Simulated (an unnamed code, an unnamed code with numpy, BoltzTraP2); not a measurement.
# Carriers in Na3TeBr (invented, antiperovskite type), part 4 of 4

How do electrons and holes move in Na3TeBr (invented, antiperovskite type)? Find the band edges, their curvature and the transport coefficients against doping.

unnamed code; DFT PBE, scalar-relativistic, plane waves, PAW.

So far, gap on the ground-state mesh (eV): step 2 (a first look on a coarse mesh) 2.03; step 3 (relaxation, k-mesh 4×4×4) 2.42; step 5 (tight relaxation) 2.42; step 7 (curvature at the band edges) 2.42.

## Step 9: BoltzTraP2

BoltzTraP2 reads the same dense bands, as an independent check.

This step: DFT PBE, scalar-relativistic, plane waves, PAW; rigid bands, constant relaxation time (BoltzTraP2 26.3.1).

The run is started by

```
btp2 -vv -n 4 interpolate -m 5 -e -0.11 -E 0.11 boltztrap.boltztrap
btp2 -vv -n 4 integrate interpolation.bt2 200:900:200
```

Numbers of over 12 decimals in the logs are rounded to 6 here.

Output:

```text
[... loader messages cut ...]
INFO    │ successfully loaded a VASP calculation
INFO    │ Fermi energy: 0.063168
INFO    │ Number of independent second-order linear response tensors: 1
INFO    │ Nvalence (before BANDANA) = 50.0
INFO    │ BANDANA output
INFO    │ 19 -0.025499 -0.00711544 True
INFO    │ 20 -0.025499 -0.00425183 True
INFO    │ 21 -0.012715 0.000762575 True
INFO    │ 22 -0.00701501 0.018775 True
INFO    │ 23 -0.00701501 0.018775 True
INFO    │ 24 -0.00701501 0.018775 True
INFO    │ 25 0.107560 0.204178 True
INFO    │ Nvalence (after BANDANA chops off low and high lying bands) = 12.0
INFO    │ there are 35 irreducible k points in the input
INFO    │ 175 irreducible k points have been requested
INFO    │ 48 unique rotations
INFO    │ 8400 total k points in the sphere
INFO    │ 259 irreducible k points have been generated
INFO    │ the interpolation took 0.00968 s
INFO    │ about to save the results to <dir>
INFO    │ saving the results took 0.0134 s
INFO    │ successfully loaded a BT2 calculation
INFO    │ Fermi energy: 0.063168
INFO    │ sucessfully loaded interpolation.bt2
INFO    │ rebuilding the bands took 0.0527 s
INFO    │ computing the DOS took 0.0307 s
INFO    │ smoothing the DOS took 0.000486 s
INFO    │ Temperatures: [200. 400. 600. 800.]
INFO    │ Fermi level from DFT: 0.063168
INFO    │ Refined Fermi level: 0.063181
INFO    │ Intrinsic chemical potential for each T: [0.06318089 0.06318089 0.06318089 0.06318089]
INFO    │ Chemical potentials: [-2.17059617e-03 -1.85412410e-03 -1.53765204e-03 -1.22117997e-03
INFO    │  ...
INFO    │ computing the FD moments took 0.141 s
INFO    │ trace output file: interpolation.trace
INFO    │ conductivity/seebeck output file: interpolation.condtens
INFO    │ Hall coefficient output file: interpolation.halltens
INFO    │ JSON output file: interpolation.btj
```

Run time: 2.5 s. Hardware: 4 threads of AMD EPYC 9R45, shared host; peak memory 0.72 GiB; 2.5 s of CPU time.

Resolved: 1.6 or more steps of the interpolation mesh to the thermal or Fermi wavevector, and some 400 points in the thermal shell; interpolated between the rows of .condtens and .halltens to the stated doping; x, y and z agree. Transport, by row, the first 40 of 48 rows:

```
T (K)  doping (cm^-3, + holes)  mu - E_VBM (eV)  S x (uV/K)  sigma/tau x (1/(Ω m s))  kappa_e/tau x (W/(m K s))  R_H xyz, B along z (cm³/C)  resolved by the mesh
  200                 -1.00e21            3.263       -12.1                  5.88e19                    2.11e14                    -0.00508                    no
  200                 -3.00e20            2.854       -17.7                  1.68e19                    1.12e14                      -0.025                    no
  200                 -1.00e20            2.639       -25.3                  7.90e18                    3.61e13                     -0.0593                    no
  200                 -3.00e19            2.518       -60.3                  2.73e18                    8.49e12                      -0.183                    no
  200                 -1.00e19            2.461      -126.4                  7.83e17                    3.74e12                      -0.655                    no
  200                 -1.00e18            2.402      -297.4                  8.28e16                    3.13e11                       -6.29                    no
  200                  1.00e18            0.093       682.8                  8.23e15                    3.53e10                        10.6                   yes
  200                  1.00e19            0.053         485                  8.22e16                    3.55e11                        1.06                   yes
  200                  3.00e19           0.0336       391.6                  2.46e17                    1.07e12                       0.352                   yes
  200                  1.00e20           0.0109       292.3                  8.12e17                    3.58e12                       0.105                   yes
  200                  3.00e20          -0.0129       209.3                  2.38e18                    1.09e13                      0.0345                   yes
  200                  1.00e21          -0.0478       138.9                  7.59e18                    3.56e13                     0.00968                   yes
  400                 -1.00e21             3.26       -17.1                  5.10e19                    4.46e14                    -0.00592                   yes
  400                 -3.00e20            2.851       -33.1                  1.94e19                    1.97e14                     -0.0213                    no
  400                 -1.00e20            2.635       -61.6                  7.58e18                    6.67e13                     -0.0616                    no
  400                 -3.00e19            2.508      -120.7                  2.37e18                    1.97e13                      -0.208                    no
  400                 -1.00e19            2.442      -201.6                  8.03e17                    6.14e12                      -0.626                    no
  400                 -1.00e18            2.348      -390.2                  8.07e16                    6.01e11                       -6.29                    no
  400                  1.00e18           0.2296       800.7                  7.13e15                    5.03e10                        8.78                   yes
  400                  1.00e19           0.1501       602.5                  7.13e16                    5.05e11                       0.877                   yes
  400                  3.00e19            0.112       508.2                  2.14e17                    1.51e12                       0.292                   yes
  400                  1.00e20           0.0696       405.7                  7.10e17                    5.01e12                      0.0868                   yes
  400                  3.00e20           0.0293       314.3                  2.11e18                    1.48e13                      0.0283                   yes
  400                  1.00e21          -0.0197       219.9                  6.80e18                    4.63e13                     0.00788                   yes
  600                 -1.00e21            3.256         -23                  4.92e19                    6.94e14                    -0.00616                   yes
  600                 -3.00e20            2.846       -47.5                  1.96e19                    2.76e14                     -0.0209                    no
  600                 -1.00e20            2.627       -91.2                  7.40e18                    9.50e13                     -0.0624                    no
  600                 -3.00e19            2.491      -165.6                  2.32e18                    2.77e13                      -0.209                    no
  600                 -1.00e19            2.411      -249.9                  7.85e17                    8.90e12                      -0.627                   yes
  600                 -1.00e18            2.281      -443.2                  7.91e16                    8.74e11                       -6.28                   yes
  600                  1.00e18           0.3841         851                  6.21e15                    5.05e10                        7.52                   yes
  600                  1.00e19           0.2649       652.7                  6.21e16                    5.07e11                       0.752                   yes
  600                  3.00e19            0.208       558.2                  1.86e17                    1.52e12                        0.25                   yes
  600                  1.00e20           0.1451       454.8                  6.19e17                    5.05e12                      0.0746                   yes
  600                  3.00e20           0.0867       361.1                  1.84e18                    1.50e13                      0.0245                   yes
  600                  1.00e21            0.019       260.3                  5.99e18                    4.86e13                     0.00697                   yes
  800                 -1.00e21             3.25       -30.9                  4.85e19                    9.26e14                    -0.00623                   yes
  800                 -3.00e20            2.839       -62.4                  1.95e19                    3.50e14                     -0.0209                   yes
  800                 -1.00e20            2.615      -116.3                  7.26e18                    1.19e14                     -0.0626                    no
  800                 -3.00e19            2.468      -198.9                  2.27e18                    3.49e13                      -0.209                   yes
```

Where its mesh resolves the carriers it lies within 1 µV/K of the own sums, in the mean over directions.

## Step 10: Transport again, with the gap or the interpolation changed

Another number of star functions tests whether the interpolation has settled.

This step: DFT PBE, scalar-relativistic, plane waves, PAW (unnamed code with numpy post-processing).

Numbers from this step:

```
electron density-of-states mass at 300 K : 0.337 m_e, all valleys; rough where light
```

Mean of the diagonal. Table of Seebeck coefficient by n-type doping:

```
n-type doping (cm^-3)  300 K (μV/K)  600 K (μV/K)  900 K (μV/K)
               1.0e17          -549          -641          -695
               1.0e18          -352          -443          -497
               3.0e18          -261          -350          -403
               1.0e19             -          -250          -301
               3.0e19             -          -166          -213
               1.0e20         -47.5         -91.2          -127
               3.0e20         -24.9         -47.2         -69.7
               1.0e21         -13.2         -23.1             -
```

Mean of the diagonal. The Seebeck coefficient by p-type doping:

```
p-type doping (cm^-3)  300 K (μV/K)  600 K (μV/K)  900 K (μV/K)
               1.0e17           955          1050          1085
               1.0e18           757           852           887
               3.0e18           662           757           792
               1.0e19           558           653           688
               3.0e19           464           559           594
               1.0e20           363           455           490
               3.0e20           274           362           396
               1.0e21           187           261           292
```

Settings: bands on 8×8×8 points, 125 star functions (2 a point), sums on 42×42×42; no shift of the gap.

For p-type 1e18 cm⁻³ at 900 K the Seebeck coefficient goes from 887 to 887 µV/K.

## Step 11: Results

```json
{
  "gap": "2.416 eV, direct",
  "valence-band maximum": "Γ",
  "conduction-band minimum": "Γ",
  "electron masses (mₑ)": "0.319, 0.319, 0.319",
  "hole masses along [100], from the top branch down (mₑ)": "3.05, 3.05, 0.469",
  "hole masses along [111], from the top branch down (mₑ)": "3.72, 3.72, 0.445",
  "Seebeck coefficient at 300 K, p-type 1e19 cm⁻³ (x, y, z)": "558, 558, 558 µV/K"
}
```

Na3TeBr (invented, antiperovskite type) has a direct gap of 2.42 eV at this level, from Γ to Γ, with conductivity masses of 0.32 mₑ (from the curvature) for electrons and 3.6 mₑ (thermal average) for holes. The conduction valley is nearly isotropic. The valence top is 3-fold degenerate, so holes have several branches whose masses depend on direction. Spin–orbit coupling, left out here, would split a branch off, which lowers the hole density of states and the p-type Seebeck coefficient. At 1e20 cm⁻³ and 300 K the power factor over τ is larger for holes, by a factor of 6.0; equal relaxation times are assumed, which favours heavy bands. BoltzTraP2 and the finer own interpolation differ by 0 µV/K in the median over 9 shared points, 0 at most. Between 1e17 and 1e18 cm⁻³ the Seebeck coefficient of holes falls by 198 µV/K, the (k/e) ln 10 = 198 µV/K a decade of a non-degenerate gas. Semilocal functionals usually give gaps that are too small, and light masses that are too light along with them. Spin–orbit coupling is left out, which can shift and split bands of the heavier elements. The structure was built on a prototype and is not known to exist; its stability against other structures was not tested. A zone-centre mode is imaginary: this structure is unstable and would distort.

[Launcher and loader lines and one remark on files are left out of these logs.]

[Logs are printed without paths, hosts, clocks, repeated set-up lines and the standing remarks that a program may print on its own settings, such as how far it seeks lower states.]

[Hosts, paths, dates, database ids (printed as entryN), source tags and the programs' standing remarks are cut or masked in the printed files.]
